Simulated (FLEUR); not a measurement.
# FeO (Wuestite): parallel and opposed starts

A self-consistent run ends on one state, which hangs on the start. Several orders of FeO (Wuestite) are started in FLEUR and their energies compared.

Main program and level: FLEUR MaX-R8.1; PBE with U = 4.5 eV on Fe d; all-electron FLAPW, Dirac cores, scalar-relativistic bands.

### Step 1. The starting structure

The structure is cubic, space group Fm-3m (No. 225). Conventional cell: a = 4.300 Å, b = 4.300 Å, c = 4.300 Å, α = 90.00°, β = 90.00°, γ = 90.00°. Fe has 6 O at 2.15 Å nearest. Nearest to O lie 6 Fe at 2.15 Å. Farther neighbours and most contacts between anions are not listed.

### Step 2. Run 1 (ferro +)

The parallel start is the test of whether parallel moments hold. The U counters the self-interaction that shrinks the moments of a localised shell.

inpgen writes inp.xml from crystal.txt; cutoffs, mixing, functional, smearing and local orbitals are then set in the file. The k list default-1 (kpts.xml, not shown) is a Γ-centred 10×10×10 mesh; where the ranks do not divide the number of points, some are split in two of half the weight.

The input, inp.xml:

```
<?xml version="1.0" encoding="UTF-8" standalone="no"?>
<fleurInput fleurInputVersion="0.39">
   <comment>
      FeO
   </comment>
   <calculationSetup>
      <cutoffs Kmax="4.2" Gmax="12.6" GmaxXC="12.6" numbands="0"/>
      <scfLoop itmax="120" minDistance="0.0001" maxIterBroyd="15" imix="Anderson" alpha="0.05" precondParam="0.0" spinf="2.0" sdNocoIR="T"/>
      <coreElectrons ctail="T" frcor="F" kcrel="0" coretail_lmax="0"/>
      <xcFunctional name="pbe" relativisticCorrections="F"/>
      <magnetism jspins="2"/>
      <soc l_soc="F" theta="0.0" phi="0.0" spav="F"/>
      <expertModes spex="0" secvar="F"/>
      <geometryOptimization l_f="F" forcealpha="1.0" forcemix="BFGS" epsdisp="0.00001" epsforce="0.00001"/>
      <ldaU l_linMix="F" mixParam="0.05" spinf="1.0"/>
   </calculationSetup>
   <cell>
      <bzIntegration valenceElectrons="22.0" mode="hist" fermiSmearingEnergy="0.00183747">
         <kPointListSelection listName="default-1"/>
         <xi:include xmlns:xi="http://www.w3.org/2001/XInclude" href="kpts.xml"> </xi:include>
      </bzIntegration>
      <xi:include xmlns:xi="http://www.w3.org/2001/XInclude" href="sym.xml"> </xi:include>
      <bulkLattice scale="1.0">
         <bravaisMatrix>
            <row-1>    0.0000000000000000     4.0629111678899994     4.0629111678899994</row-1>
            <row-2>    4.0629111678899994     0.0000000000000000     4.0629111678899994</row-2>
            <row-3>    4.0629111678899994     4.0629111678899994     0.0000000000000000</row-3>
         </bravaisMatrix>
      </bulkLattice>
   </cell>
   <atomSpecies>
      <species name="Iron (Fe) 4.000" element="Fe" atomicNumber="26">
         <mtSphere radius="2.53" gridPoints="837" logIncrement="0.015"/>
         <atomicCutoffs lmax="10" lnonsphr="8"/>
         <electronConfig flipSpins="F">
            <coreConfig>(1s1/2) (2s1/2) (2p1/2) (2p3/2)</coreConfig>
            <valenceConfig>(3s1/2) (3p1/2) (3p3/2) (4s1/2) (3d3/2) (3d5/2)</valenceConfig>
            <stateOccupation state="(3d3/2)" spinUp="2.0" spinDown="0.4"/>
            <stateOccupation state="(3d5/2)" spinUp="3.0" spinDown="0.6"/>
         </electronConfig>
         <energyParameters s="4" p="4" d="3" f="4"/>
         <ldaU l="2" U="4.5" J="0.0" l_amf="F"/>
         <lo type="SCLO" l="0" n="3" eDeriv="0"/>
         <lo type="SCLO" l="1" n="3" eDeriv="0"/>
      </species>
      <species name="Oxygen (O)" element="O" atomicNumber="8">
         <mtSphere radius="1.43" gridPoints="473" logIncrement="0.022"/>
         <atomicCutoffs lmax="6" lnonsphr="4"/>
         <electronConfig flipSpins="F">
            <coreConfig>(1s1/2)</coreConfig>
            <valenceConfig>(2s1/2) (2p1/2) (2p3/2)</valenceConfig>
            <stateOccupation state="(2p1/2)" spinUp="0.666667" spinDown="0.666667"/>
            <stateOccupation state="(2p3/2)" spinUp="1.333333" spinDown="1.333333"/>
         </electronConfig>
         <energyParameters s="2" p="2" d="3" f="4"/>
      </species>
   </atomSpecies>
   <atomGroups>
      <atomGroup species="Iron (Fe) 4.000">
         <relPos label="                   1">.0000000000 .0000000000 .0000000000</relPos>
         <force calculate="T" relaxXYZ="TTT"/>
      </atomGroup>
      <atomGroup species="Oxygen (O)">
         <relPos label="                   2">1.000/2.000 1.000/2.000 1.000/2.000</relPos>
         <force calculate="T" relaxXYZ="TTT"/>
      </atomGroup>
   </atomGroups>
   <output dos="F" band="F" slice="F">
      <bandDOS minEnergy="-.5*Htr" maxEnergy="0.5*Htr" sigma="0.015" storeEVData="T"/>
      <plotting iplot="0" polar="F">
         <plot TwoD="T" vec1="  1.0  0.0  0.0" vec2="  0.0  1.0  0.0" vec3="  0.0  0.0  1.0" zero="  0.0  0.0  0.0" file="plot"/>
      </plotting>
      <moessbauerParams electricFieldGradient="F" isomerShift="F" coreHyperfine="F" valenceHyperfine="F"/>
   </output>
</fleurInput>
```

The input, crystal.txt:

```
FeO
&input film=F cartesian=F /
0.00000000000  2.15000000000  2.15000000000
2.15000000000  0.00000000000  2.15000000000
2.15000000000  2.15000000000  0.00000000000
1.8897261246
1.0 1.0 1.0

2
26 0.00000000000  0.00000000000  0.00000000000 : 4.000
8 0.50000000000  0.50000000000  0.50000000000

&kpt div1=10 div2=10 div3=10 gamma=T /
```

On the command line:

```sh
$ OMP_NUM_THREADS=1 inpgen -f crystal.txt > inpgen.log  # inp.xml is then edited as shown
$ OMP_NUM_THREADS=1 mpirun -n 4 fleur_MPI > fleur.log
```

The program printed:

```text
Welcome to FLEUR        (www.flapw.de)
      MaX-Release 8.1          (www.max-centre.eu)

 ========== k-point set info ==========
 Selected k-point list: default-1
 k-point list type: mesh
 0 x 0 x 0
 Number of k points: 48

 ------------Calculation Setup---------------------------
 Number of MPI-tasks      :            4
 Number of PE/node        :            4
 Number of OMP-threads    :            1
 k-points in parallel     :            4
 pe's per k-point         :            1
 No of k-point loops      :           12
 Eigenvalue solver        :       lapack
 Number of basis functions:          186
 Approximate size of matrices (H+S) per k-point:         0.001 GB
 --------------------------------------------------------
 no density matrix found ... skipping LDA+U
 Reset of history
 Iteration:     1   Distance:      22.85436481 me/bohr^3
 Iteration:     2   Distance:      20.44779017 me/bohr^3
 Iteration:     3   Distance:      17.43650224 me/bohr^3
 Iteration:     4   Distance:       9.90704836 me/bohr^3
 Iteration:     5   Distance:       8.09689386 me/bohr^3
 Iteration:     6   Distance:       4.01396144 me/bohr^3
 Iteration:     7   Distance:       3.19721011 me/bohr^3
 Iteration:     8   Distance:       0.93395991 me/bohr^3
 Iteration:     9   Distance:       0.75719203 me/bohr^3
 Iteration:    10   Distance:       0.17131458 me/bohr^3
 Iteration:    11   Distance:       0.12985964 me/bohr^3
 Iteration:    12   Distance:       0.02339283 me/bohr^3
 Iteration:    13   Distance:       0.04896120 me/bohr^3
 Iteration:    14   Distance:       0.00360297 me/bohr^3
 Iteration:    15   Distance:       0.00322041 me/bohr^3
 Iteration:    16   Distance:       0.00024386 me/bohr^3
 Iteration:    17   Distance:       0.00022544 me/bohr^3
 Iteration:    18   Distance:       0.00017625 me/bohr^3
 Iteration:    19   Distance:       0.00007200 me/bohr^3

 ********************************************************************
 Run finished successfully
 Stop message:
   all done
 ********************************************************************

--- out.xml (last complete iteration) ---
<iteration numberForCurrentRun="   19" overallNumber="   19">
         [... left out ...]
         <bandgap value="0.0002657613" units="eV"/>
         <sumValenceSingleParticleEnergies value="-14.2257313941" units="Htr"/>
         <FermiEnergy value="0.3794684595" units="Htr"/>
         <valenceDensity>
            <mtCharges spin="1">
               <mtCharge atomType="1" total="9.4770056" s="1.1868155" p="3.2354772" d="4.9732013" f="0.0567781"/>
               <mtCharge atomType="2" total="2.4001336" s="0.7210677" p="1.6742599" d="0.0041535" f="0.0005458"/>
            </mtCharges>
            <mtCharges spin="2">
               <mtCharge atomType="1" total="5.6809456" s="1.1582765" p="3.2159614" d="1.2303422" f="0.0548695"/>
               <mtCharge atomType="2" total="2.2012754" s="0.6985236" p="1.4991893" d="0.0033539" f="0.0001786"/>
            </mtCharges>
            <spinDependentCharge spin="1" total="13.0010627" interstitial="1.1239235" mtSpheres="11.8771391"/>
            <spinDependentCharge spin="2" total="8.9989373" interstitial="1.1167163" mtSpheres="7.8822210"/>
            <totalCharge value="22.0000000000"/>
         </valenceDensity>
         [... left out ...]
         <allElectronCharges>
            <spinDependentCharge spin="1" total="19.0010627" interstitial="1.1239237" mtSpheres="17.8771389"/>
            <spinDependentCharge spin="2" total="14.9989373" interstitial="1.1167166" mtSpheres="13.8822208"/>
            <totalCharge value="33.9999999991"/>
         </allElectronCharges>
         <magneticMomentsInMTSpheres units="muBohr">
            <globalMagMoment atomType="1" vec="0.00000   0.00000   3.79606"/>
            <localMagMoment atomType="1" vec="0.00000   0.00000   3.79606"/>
            <globalMagMoment atomType="2" vec="0.00000   0.00000   0.19886"/>
            <localMagMoment atomType="2" vec="0.00000   0.00000   0.19886"/>
         </magneticMomentsInMTSpheres>
         <moessbauerParams unitsHFF="kG" unitsIS="e/bohr^3" unitsEFG="Htr/bohr^2">
         </moessbauerParams>
         <totalEnergy value="    -1347.9602513028" units="Htr">
            <sumOfEigenvalues value="     -773.4755582865">
               <coreElectrons value="-759.2498268925"/>
               <valenceElectrons value="-14.2257313941"/>
            </sumOfEigenvalues>
            <densityCoulombPotentialIntegral value="-2054.7196713345"/>
            <densityEffectivePotentialIntegral value="-2138.4093184693"/>
            <chargeDenXCDenIntegral value="-64.5480232634"/>
            <FockExchangeEnergyValence value="0.0000000000"/>
            <FockExchangeEnergyCore value="0.0000000000"/>
            <atomTypeDependentContributions atomType="1">
               <electronNucleiInteractionDifferentMTs value="1521.3146988103"/>
               <MadelungTerm value="-8.6876779772"/>
            </atomTypeDependentContributions>
            <atomTypeDependentContributions atomType="2">
               <electronNucleiInteractionDifferentMTs value="86.6260980535"/>
               <MadelungTerm value="-4.7956210293"/>
            </atomTypeDependentContributions>
            <dftUCorrection value="-0.4379433153"/>
            <tkbTimesEntropy value="0.0003409830"/>
            <freeEnergy value="-1347.9605922858"/>
            <extrapolationTo0K value="-1347.9604217943"/>
         </totalEnergy>
         <ldaUDensityMatrix>
            <densityMatrixFor spin="1" atomType="1" uIndex="1" l="2" U="4.50000000" J="0.00000000">
               (+0.99942,+0.00000) (+0.00000,+0.00000) (+0.00000,+0.00000) (+0.00000,+0.00000) (+0.02390,+0.00000)
               (+0.00000,+0.00000) (+0.97552,+0.00000) (+0.00000,+0.00000) (+0.00000,+0.00000) (+0.00000,+0.00000)
               (+0.00000,+0.00000) (+0.00000,+0.00000) (+1.02331,+0.00000) (+0.00000,+0.00000) (+0.00000,+0.00000)
               (+0.00000,+0.00000) (+0.00000,+0.00000) (+0.00000,+0.00000) (+0.97552,+0.00000) (+0.00000,+0.00000)
               (+0.02390,+0.00000) (+0.00000,+0.00000) (+0.00000,+0.00000) (+0.00000,+0.00000) (+0.99942,+0.00000)
            </densityMatrixFor>
            <densityMatrixFor spin="2" atomType="1" uIndex="1" l="2" U="4.50000000" J="0.00000000">
               (+0.22683,+0.00000) (+0.00000,+0.00000) (+0.00000,+0.00000) (+0.00000,+0.00000) (-0.09621,+0.00000)
               (+0.00000,+0.00000) (+0.32304,+0.00000) (+0.00000,+0.00000) (+0.00000,+0.00000) (+0.00000,+0.00000)
               (+0.00000,+0.00000) (+0.00000,+0.00000) (+0.13062,+0.00000) (+0.00000,+0.00000) (+0.00000,+0.00000)
               (+0.00000,+0.00000) (+0.00000,+0.00000) (+0.00000,+0.00000) (+0.32304,+0.00000) (+0.00000,+0.00000)
               (-0.09621,+0.00000) (+0.00000,+0.00000) (+0.00000,+0.00000) (+0.00000,+0.00000) (+0.22683,+0.00000)
            </densityMatrixFor>
         </ldaUDensityMatrix>
         <ldaUDensityMatrixConvergence>
            <distance spin="1" distance="0.000000"/>
            <distance spin="2" distance="0.000000"/>
         </ldaUDensityMatrixConvergence>
         <densityConvergence units="me/bohr^3">
            <chargeDensity spin="1" distance="0.0000547971"/>
            <chargeDensity spin="2" distance="0.0000199030"/>
            <overallChargeDensity distance="0.0000719991"/>
            <spinDensity distance="0.0000401725"/>
         </densityConvergence>
      </iteration>
```

It took 17 s on 4 MPI ranks of Intel Xeon Platinum 8488C (Sapphire Rapids), shared host; peak memory 0.25 GiB; 68 s of CPU time.

Read from the output:

```
free energy                                                       : -36679.8763 eV
program's band gap on this mesh (in a metal only a level spacing) : 2.66e-4 eV
magnetization                                                     : 4.002 μB
final state                                                       : ferromagnetic
largest moment                                                    : 3.796 μB
```

After 19 cycles the largest moment stands at 3.80 μB.

[end of part 1 of 3]

[Logs and program files are shortened in this print: banners, set-up blocks, solver, clock and traceback lines can be left out without a mark of their own.]

[Logs are printed without paths, hosts, clocks, repeated set-up lines and the standing remarks that a program may print on its own settings, such as how far it seeks lower states.]

[Hosts, paths, dates, database ids (printed as entryN), source tags and the programs' standing remarks are cut or masked in the printed files.]

[Where a cell is said to come from a database of computed structures, the database is the Materials Project.]
